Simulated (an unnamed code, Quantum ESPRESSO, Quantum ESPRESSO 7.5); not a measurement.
## vacuum gap of 7.0 Å between two Mo(110) faces: ballistic transmission

How well does the junction conduct in the ballistic limit? It is: vacuum gap of 7.0 Å between two Mo(110) faces.

Method: plane-wave DFT, LDA, GBRV ultrasoft pseudopotentials (cross-check by the unnamed code with PAW datasets), in Quantum ESPRESSO 7.5.

### 1. Set-up

The cell holds 16 atoms: 16 Mo. Its edges and angles: a = 3.160 Å, b = 2.737 Å, c = 40.517 Å, α = 90.0°, β = 90.0°, γ = 54.7°. It derives from Mo. Regions: left lead, 8 atoms (8 Mo); right lead, 8 atoms (8 Mo). The structure is stacked along c, and the current runs across the ab planes.

Coordinates:

```cif
data_structure
_symmetry_space_group_name_H-M 'P 1'
_symmetry_Int_Tables_number 1
_cell_length_a 3.1600
_cell_length_b 2.7366
_cell_length_c 40.5169
_cell_angle_alpha 90.000
_cell_angle_beta 90.000
_cell_angle_gamma 54.736
_cell_volume 286.08
loop_
_atom_site_label
_atom_site_type_symbol
_atom_site_fract_x
_atom_site_fract_y
_atom_site_fract_z
_atom_site_occupancy
Mo1 Mo 0.00000 0.00000 0.00000 1
Mo2 Mo 0.50000 0.00000 0.05515 1
Mo3 Mo 0.00000 0.00000 0.11030 1
Mo4 Mo 0.50000 0.00000 0.16545 1
Mo5 Mo 0.00000 0.00000 0.22060 1
Mo6 Mo 0.50000 0.00000 0.27574 1
Mo7 Mo 0.00000 0.00000 0.33089 1
Mo8 Mo 0.50000 0.00000 0.38604 1
Mo9 Mo 0.00000 0.00000 0.55881 1
Mo10 Mo 0.50000 0.00000 0.61396 1
Mo11 Mo 0.00000 0.00000 0.66911 1
Mo12 Mo 0.50000 0.00000 0.72426 1
Mo13 Mo 0.00000 0.00000 0.77940 1
Mo14 Mo 0.50000 0.00000 0.83455 1
Mo15 Mo 0.00000 0.00000 0.88970 1
Mo16 Mo 0.50000 0.00000 0.94485 1
```

### 2. Ground state

One periodic cell holds a stretch of lead, the junction and more lead; the atoms stay as built.

Contents of scf.in:

```
&control
  prefix = 'scf'
  outdir = './out'
  pseudo_dir = './pseudo'
  calculation = 'scf'
  tprnfor = .true.
/
&system
  ibrav = 0
  nat = 16
  ntyp = 1
  ecutwfc = 40
  ecutrho = 200
  occupations = 'smearing'
  smearing = 'mv'
  degauss = 0.01
/
&electrons
  conv_thr = 1e-07
  mixing_beta = 0.25
  electron_maxstep = 120
  mixing_mode = 'local-TF'
/
ATOMIC_SPECIES
  Mo  95.9500  mo_lda_v1.uspp.F.UPF
CELL_PARAMETERS angstrom
  3.16000000000000 0.00000000000000 0.00000000000000
  1.58000000000000 2.23445742854949 0.00000000000000
  0.00000000000000 0.00000000000000 40.51686142824235
ATOMIC_POSITIONS crystal
  Mo  0.000000000000 0.000000000000 0.000000000000
  Mo  0.500000000000 0.000000000000 0.055148828162
  Mo  0.000000000000 0.000000000000 0.110297656323
  Mo  0.500000000000 0.000000000000 0.165446484485
  Mo  0.000000000000 0.000000000000 0.220595312646
  Mo  0.500000000000 0.000000000000 0.275744140808
  Mo  0.000000000000 0.000000000000 0.330892968969
  Mo  0.500000000000 0.000000000000 0.386041797131
  Mo  0.000000000000 0.000000000000 0.558809374708
  Mo  0.500000000000 0.000000000000 0.613958202869
  Mo  0.000000000000 0.000000000000 0.669107031031
  Mo  0.500000000000 0.000000000000 0.724255859192
  Mo  0.000000000000 0.000000000000 0.779404687354
  Mo  0.500000000000 0.000000000000 0.834553515515
  Mo  0.000000000000 0.000000000000 0.889702343677
  Mo  0.500000000000 0.000000000000 0.944851171838
K_POINTS automatic
  9 11 1 0 0 0
```

On the command line:

```
$ OMP_NUM_THREADS=1 mpirun -n 4 pw.x -nk 4 -in scf.in > scf.out
```

The log of the run:

```text
Program PWSCF v.7.5 starts
[citation notice left out]

     Parallel version (MPI & OpenMP), running on       4 processor cores
     Number of MPI processes:                 4
     Threads/MPI process:                     1

     MPI processes distributed on     1 nodes
[...]
Current dimensions of program PWSCF are:
     Max number of different atomic species (ntypx) = 10
     Max number of k-points (npk) =  40000
     Max angular momentum in pseudopotentials (lmaxx) =  4
     Message from routine setup:
     using ibrav=0 with symmetry is DISCOURAGED, use correct ibrav instead

     K-points division:     npool     =       4
     Subspace diagonalization in iterative solution of the eigenvalue problem:
     a serial algorithm will be used

     G-vector sticks info
     --------------------
     sticks:   dense  smooth     PW     G-vecs:    dense   smooth      PW
     Sum         399     321    115                92291    65893   13295

     Using Slab Decomposition

     bravais-lattice index     =            0
     lattice parameter (alat)  =       5.9715  a.u.
     unit-cell volume          =    1930.5967 (a.u.)^3
     number of atoms/cell      =           16
     number of atomic types    =            1
     number of electrons       =       224.00
     number of Kohn-Sham states=          134
     kinetic-energy cutoff     =      40.0000  Ry
     charge density cutoff     =     200.0000  Ry
     scf convergence threshold =      1.0E-07
     mixing beta               =       0.2500
     number of iterations used =            8  local-TF  mixing
     Exchange-correlation= SLA  PZ   NOGX NOGC
                           (   1   1   0   0   0   0   0)

     celldm(1)=   5.971535  celldm(2)=   0.000000  celldm(3)=   0.000000
     celldm(4)=   0.000000  celldm(5)=   0.000000  celldm(6)=   0.000000

     crystal axes: (cart. coord. in units of alat)
               a(1) = (   1.000000   0.000000   0.000000 )
               a(2) = (   0.500000   0.707107   0.000000 )
               a(3) = (   0.000000   0.000000  12.821792 )

     reciprocal axes: (cart. coord. in units 2 pi/alat)
               b(1) = (  1.000000 -0.707107  0.000000 )
               b(2) = (  0.000000  1.414214  0.000000 )
               b(3) = (  0.000000  0.000000  0.077992 )

     PseudoPot. # 1 for Mo read from file:
     ./pseudo/mo_lda_v1.uspp.F.UPF
     Pseudo is Ultrasoft + core correction, Zval = 14.0
     Generated by new atomic code, or converted to UPF format
     Using radial grid of  889 points,  6 beta functions with:
                l(1) =   0
                l(2) =   0
                l(3) =   1
                l(4) =   1
                l(5) =   2
                l(6) =   2
     Q(r) pseudized with  6 coefficients,  rinner =    1.000   1.000   1.000
                                                       1.000   1.000

     atomic species   valence    mass     pseudopotential
     Mo               14.00    95.95000     Mo( 1.00)

      4 Sym. Ops. (no inversion) found

   Cartesian axes

     site n.     atom                  positions (alat units)
         1        Mo     tau(   1) = (   0.0000000   0.0000000   0.0000000  )
         2        Mo     tau(   2) = (   0.5000000   0.0000000   0.7071068  )
         3        Mo     tau(   3) = (   0.0000000   0.0000000   1.4142136  )
         4        Mo     tau(   4) = (   0.5000000   0.0000000   2.1213203  )
         5        Mo     tau(   5) = (   0.0000000   0.0000000   2.8284271  )
         6        Mo     tau(   6) = (   0.5000000   0.0000000   3.5355339  )
         7        Mo     tau(   7) = (   0.0000000   0.0000000   4.2426407  )
         8        Mo     tau(   8) = (   0.5000000   0.0000000   4.9497475  )
         9        Mo     tau(   9) = (   0.0000000   0.0000000   7.1649373  )
        10        Mo     tau(  10) = (   0.5000000   0.0000000   7.8720441  )
        11        Mo     tau(  11) = (   0.0000000   0.0000000   8.5791509  )
        12        Mo     tau(  12) = (   0.5000000   0.0000000   9.2862577  )
        13        Mo     tau(  13) = (   0.0000000   0.0000000   9.9933645  )
        14        Mo     tau(  14) = (   0.5000000   0.0000000  10.7004712  )
        15        Mo     tau(  15) = (   0.0000000   0.0000000  11.4075780  )
        16        Mo     tau(  16) = (   0.5000000   0.0000000  12.1146848  )

     number of k points=    50  Marzari-Vanderbilt smearing, width (Ry)=  0.0100
                       cart. coord. in units 2pi/alat
        k(    1) = (   0.0000000   0.0000000   0.0000000), wk =   0.0202020
        k(    2) = (   0.0000000   0.1285649   0.0000000), wk =   0.0404040
        k(    3) = (   0.0000000   0.2571297   0.0000000), wk =   0.0404040
        k(    4) = (   0.0000000   0.3856946   0.0000000), wk =   0.0404040
        k(    5) = (   0.0000000   0.5142595   0.0000000), wk =   0.0404040
        k(    6) = (   0.0000000   0.6428243   0.0000000), wk =   0.0404040
        k(    7) = (   0.1111111  -0.0785674   0.0000000), wk =   0.0404040
        k(    8) = (   0.1111111   0.0499974   0.0000000), wk =   0.0404040
        k(    9) = (   0.1111111   0.1785623   0.0000000), wk =   0.0404040
        k(   10) = (   0.1111111   0.3071272   0.0000000), wk =   0.0404040
[...]
k(   50) = (   0.4444444  -0.4428345   0.0000000), wk =   0.0404040

     Dense  grid:    92291 G-vectors     FFT dimensions: (  27,  24, 360)

     Smooth grid:    65893 G-vectors     FFT dimensions: (  25,  24, 320)

     Estimated max dynamical RAM per process >     432.74 MB

     Estimated total dynamical RAM >       1.62 GB

     Check: negative core charge=   -0.000002

     Initial potential from superposition of free atoms

     starting charge     223.9864, renormalised to     224.0000

     negative rho (up, down):  6.714E-04 0.000E+00
     Starting wfcs are  208 randomized atomic wfcs

     total cpu time spent up to now is       17.9 secs

     per-process dynamical memory:   324.7 Mb

     Self-consistent Calculation

     iteration #  1     ecut=    40.00 Ry     beta= 0.25
     Davidson diagonalization with overlap
     ethr =  1.00E-02,  avg # of iterations =  2.0

     negative rho (up, down):  8.642E-04 0.000E+00

     total cpu time spent up to now is       51.8 secs

     total energy              =   -2231.89351070 Ry
     estimated scf accuracy    <      15.04309075 Ry

     iteration #  2     ecut=    40.00 Ry     beta= 0.25
[...]
negative rho (up, down):  1.316E-03 0.000E+00

[...]
total energy              =   -2231.73982692 Ry
[...]
16.3879  16.4409  16.4435  16.4769  16.4794  16.4941  16.4995  16.5012
    16.5317  16.5409  16.7281  16.7376  16.7624  16.8497  16.8624  17.0102
    17.0153  17.3047  17.3220  17.5005  17.7009  17.7054  17.7640  18.0583
    18.0604  18.1486  18.1892  18.2077  18.3942  18.4029  18.6310  18.6334
    18.6447  18.8373  18.8691  18.9820  19.0061  19.0122

          k = 0.0000 0.2571 0.0000 (  8141 PWs)   bands (ev):

   -43.2057 -43.2054 -43.1885 -43.1755 -43.1576 -43.1377 -43.1134 -43.0833
   -43.0549 -43.0325 -43.0111 -42.9901 -42.9739 -42.9628 -42.9249 -42.9249
   -17.8443 -17.8180 -17.7713 -17.7068 -17.6252 -17.5328 -17.4330 -17.3247
   -17.2256 -17.1861 -17.1817 -17.1637 -17.1464 -17.1361 -17.1013 -17.0888
   -17.0616 -17.0555 -17.0321 -17.0183 -17.0165 -17.0127 -16.9669 -16.9669
   -16.9634 -16.9108 -16.9075 -16.9074 -16.9016 -16.8972 -16.8949 -16.8909
   -16.8872 -16.8699 -16.8653 -16.8244 -16.8228 -16.7839 -16.7816 -16.7573
   -16.7525 -16.7317 -16.7309 -16.6930 -16.6929 -16.6878 -16.6461 -16.6160
    11.9633  12.0692  12.2408  12.4732  12.7503  13.0542  13.3566  13.4531
    13.5197  13.5963  13.6578  13.7412  13.8508  13.8719  14.1293  14.1317
    15.3948  15.4152  15.5099  15.5368  15.6579  15.7140  15.7525  15.8726
    15.9512  15.9719  15.9828  16.0202  16.0386  16.1226  16.1345  16.2283
    16.3033  16.3328  16.3367  16.3439  16.3490  16.3921  16.4275  16.4794
    16.5345  16.5603  16.6016  16.6050  16.7003  16.7016  16.7534  16.7807
    17.0164  17.0617  17.2943  17.3607  17.4687  17.4747  17.5615  17.6910
    17.6913  17.7164  17.7625  17.7975  17.8400  17.8980  17.9323  18.0013
    18.1049  18.1283  18.1576  18.1684  18.1930  18.2352

          k = 0.0000 0.3857 0.0000 (  8144 PWs)   bands (ev):

   -43.1364 -43.1362 -43.1181 -43.1066 -43.0905 -43.0724 -43.0500 -43.0221
   -42.9961 -42.9759 -42.9564 -42.9371 -42.9224 -42.9122 -42.8678 -42.8678
   -17.7277 -17.7058 -17.6664 -17.6128 -17.5472 -17.4793 -17.4314 -17.4278
   -17.4158 -17.3940 -17.3909 -17.3801 -17.3778 -17.3659 -17.3625 -17.3282
   -17.3233 -17.3047 -17.2760 -17.2397 -17.1983 -17.1873 -17.1866 -17.1628
   -17.1603 -17.1561 -17.1514 -17.1507 -17.1214 -17.0964 -17.0805 -17.0767
   -17.0486 -17.0417 -16.9942 -16.9743 -16.9499 -16.9094 -16.8927 -16.8766
   -16.8547 -16.8201 -16.8200 -16.8158 -16.7491 -16.6921 -16.6483 -16.6187
    12.8050  12.9093  13.0769  13.2993  13.5043  13.5481  13.5862  13.6994
    13.8217  13.8742  14.0536  14.0872  14.2224  14.2344  14.2464  14.2661
    14.2720  14.2955  14.3245  14.3435  14.4046  14.6513  14.9244  15.1731
    15.3081  15.3754  15.4173  15.5617  15.5985  15.7564  15.8495  15.9632
    16.1523  16.1624  16.3118  16.4183  16.5243  16.9111  17.2517  17.2745
    17.2799  17.3938  17.4433  17.5333  17.5462  17.5910  17.5935  17.6016
    17.6385  17.6626  17.7028  17.7112  17.7745  17.7866  17.9949  18.0828
    18.1829  18.2869  18.3602  18.3845  18.4053  18.4255  18.6321  18.6337
    18.7359  18.9638  18.9778  18.9956  19.0890  19.0972

          k = 0.0000 0.5143 0.0000 (  8224 PWs)   bands (ev):

   -43.0723 -43.0722 -43.0526 -43.0426 -43.0281 -43.0118 -42.9912 -42.9653
   -42.9415 -42.9235 -42.9058 -42.8881 -42.8746 -42.8654 -42.8146 -42.8146
   -17.7491 -17.7485 -17.7290 -17.7104 -17.6861 -17.6592 -17.6268 -17.6180
   -17.6015 -17.5901 -17.5708 -17.5573 -17.5381 -17.5320 -17.5225 -17.4559
   -17.4505 -17.4314 -17.4017 -17.3950 -17.3936 -17.3855 -17.3700 -17.3642
   -17.3408 -17.3376 -17.3213 -17.3071 -17.2727 -17.2316 -17.2160 -17.1596
   -17.1397 -17.1103 -17.0643 -17.0485 -17.0225 -16.9885 -16.9657 -16.9656
   -16.9343 -16.9342 -16.8831 -16.8081 -16.7445 -16.6905 -16.6491 -16.6211
    12.8688  12.9647  12.9788  13.0295  13.1201  13.1259  13.1668  13.2556
    13.2594  13.3312  13.4088  13.4367  13.5606  13.5985  13.6633  13.7904
    13.8050  13.9139  13.9790  13.9971  14.1882  14.2385  14.2790  14.5484
    14.8443  14.8909  14.9592  15.1510  15.2708  15.4189  15.6853  15.7584
    16.1311  16.1635  16.5911  16.6253  17.0520  17.1366  17.4595  17.6786
    17.9971  17.9990  18.1149  18.1160  18.2296  18.2988  18.3266  18.5311
    18.5499  18.7617  18.7794  18.8283  19.0124  19.1540  19.2024  19.2261
    19.3718  19.4541  19.4664  19.5747  19.6097  19.6850  19.8441  19.9399
    20.0600  20.0601  20.0777  20.4210  20.4812  20.4984

          k = 0.0000 0.6428 0.0000 (  8246 PWs)   bands (ev):

   -43.0340 -43.0339 -43.0132 -43.0041 -42.9907 -42.9754 -42.9559 -42.9313
   -42.9089 -42.8922 -42.8756 -42.8588 -42.8461 -42.8373 -42.7827 -42.7827
   -17.9423 -17.9401 -17.9212 -17.8965 -17.8648 -17.8294 -17.7870 -17.7405
   -17.6942 -17.6517 -17.6140 -17.5785 -17.5535 -17.5490 -17.5391 -17.5305
   -17.5248 -17.5191 -17.5054 -17.4998 -17.4953 -17.4846 -17.4752 -17.4375
   -17.4369 -17.3932 -17.3724 -17.3436 -17.2980 -17.2860 -17.2286 -17.2162
   -17.1783 -17.1314 -17.1232 -17.0887 -17.0540 -17.0333 -17.0307 -17.0011
   -17.0009 -16.9532 -16.8738 -16.8018 -16.7409 -16.6892 -16.6496 -16.6226
    12.5759  12.5965  12.6460  12.6675  12.6836  12.7451  12.7768  12.8296
    12.8897  12.9420  13.0274  13.0835  13.1435  13.2415  13.3284  13.3680
    13.4348  13.5364  13.5745  13.6698  13.8689  13.8721  14.0451  14.4700
    14.5886  14.7064  14.9032  14.9373  15.1785  15.4431  15.5287  15.9484
    15.9893  16.4308  16.5738  16.9716  17.1870  17.5574  17.8246  18.0958
    18.1217  18.1770  18.2701  18.3534  18.4345  18.5753  18.7015  18.8233
    18.8277  19.0469  19.1956  19.2381  19.3948  19.4704  19.4915  19.7351
    19.7735  20.1428  20.2963  20.6507  20.7480  20.7932  21.1917  21.2455
    21.3296  21.4649  21.5060  21.5201  21.6653  21.6860

[...]
the Fermi energy is    17.8523 ev

!    total energy              =   -2231.71650153 Ry
     estimated scf accuracy    <          5.0E-09 Ry
     smearing contrib. (-TS)   =      -0.00012147 Ry
     internal energy E=F+TS    =   -2231.71638006 Ry

     The total energy is F=E-TS. E is the sum of the following terms:
     one-electron contribution =   -4795.82175856 Ry
     hartree contribution      =    2509.18805296 Ry
     xc contribution           =    -306.90912039 Ry
     ewald contribution        =     361.82644594 Ry

     convergence has been achieved in  20 iterations

     negative rho (up, down):  1.584E-03 0.000E+00

     Forces acting on atoms (cartesian axes, Ry/au):

     atom    1 type  1   force =     0.00000000    0.00000000   -0.00009387
     atom    2 type  1   force =     0.00000000    0.00000000    0.00056916
     atom    3 type  1   force =     0.00000000    0.00000000   -0.00065360
     atom    4 type  1   force =     0.00000000    0.00000000   -0.00050321
     atom    5 type  1   force =     0.00000000    0.00000000    0.00054163
     atom    6 type  1   force =     0.00000000    0.00000000    0.00015989
     atom    7 type  1   force =     0.00000000    0.00000000    0.02519867
     atom    8 type  1   force =     0.00000000    0.00000000   -0.04683314
     atom    9 type  1   force =     0.00000000    0.00000000    0.04683034
     atom   10 type  1   force =     0.00000000    0.00000000   -0.02520296
     atom   11 type  1   force =     0.00000000    0.00000000   -0.00016170
     atom   12 type  1   force =     0.00000000    0.00000000   -0.00053834
     atom   13 type  1   force =     0.00000000    0.00000000    0.00050791
     atom   14 type  1   force =     0.00000000    0.00000000    0.00065729
     atom   15 type  1   force =     0.00000000   -0.00000000   -0.00056847
     atom   16 type  1   force =     0.00000000    0.00000000    0.00009038

     Total force =     0.075228     Total SCF correction =     0.000312

[...]
=------------------------------------------------------------------------------=
   JOB DONE.
=------------------------------------------------------------------------------=
```

The job ended after 12 min (4 MPI ranks of Arm Neoverse V2, shared host; peak memory 1.8 GiB).

Read from the output:

* free energy: -30364.0499 eV
* Fermi energy: 17.85 eV

The program's own clock; routines nest. Time by routine:

```csv
routine,wall time (s),calls
PWSCF,695.3,1
electrons,671.5,1
c_bands,594.8,20
cegterg,561.7,260
h_psi,302.6,1128
fftw,198.3,190936
vloc_psi,180.4,1128
calbec,90.35,1440
sum_band,71.54,20
add_vuspsi,59.59,1128
s_psi,59.46,1128
h_psi:calbec,59.18,1128
cdiaghg,20.84,1115
init_run,17.77,1
```

The run needed 20 iterations to bring the estimated error under 1e-07 Ry; the largest force on any atom, held or free, is 1.20 eV/Å.

(Continued in part 2 of 4.)

[Logs are printed without paths, hosts, clocks, repeated set-up lines and the standing remarks that a program may print on its own settings, such as how far it seeks lower states.]

[Hosts, paths, dates, database ids (printed as entryN), source tags and the programs' standing remarks are cut or masked in the printed files.]

[Maps of the electrostatic potential energy from the unnamed code leave out the sawtooth potential of an applied field or a dipole correction, so their vacuum need not be flat; planar profiles and work functions include it.]
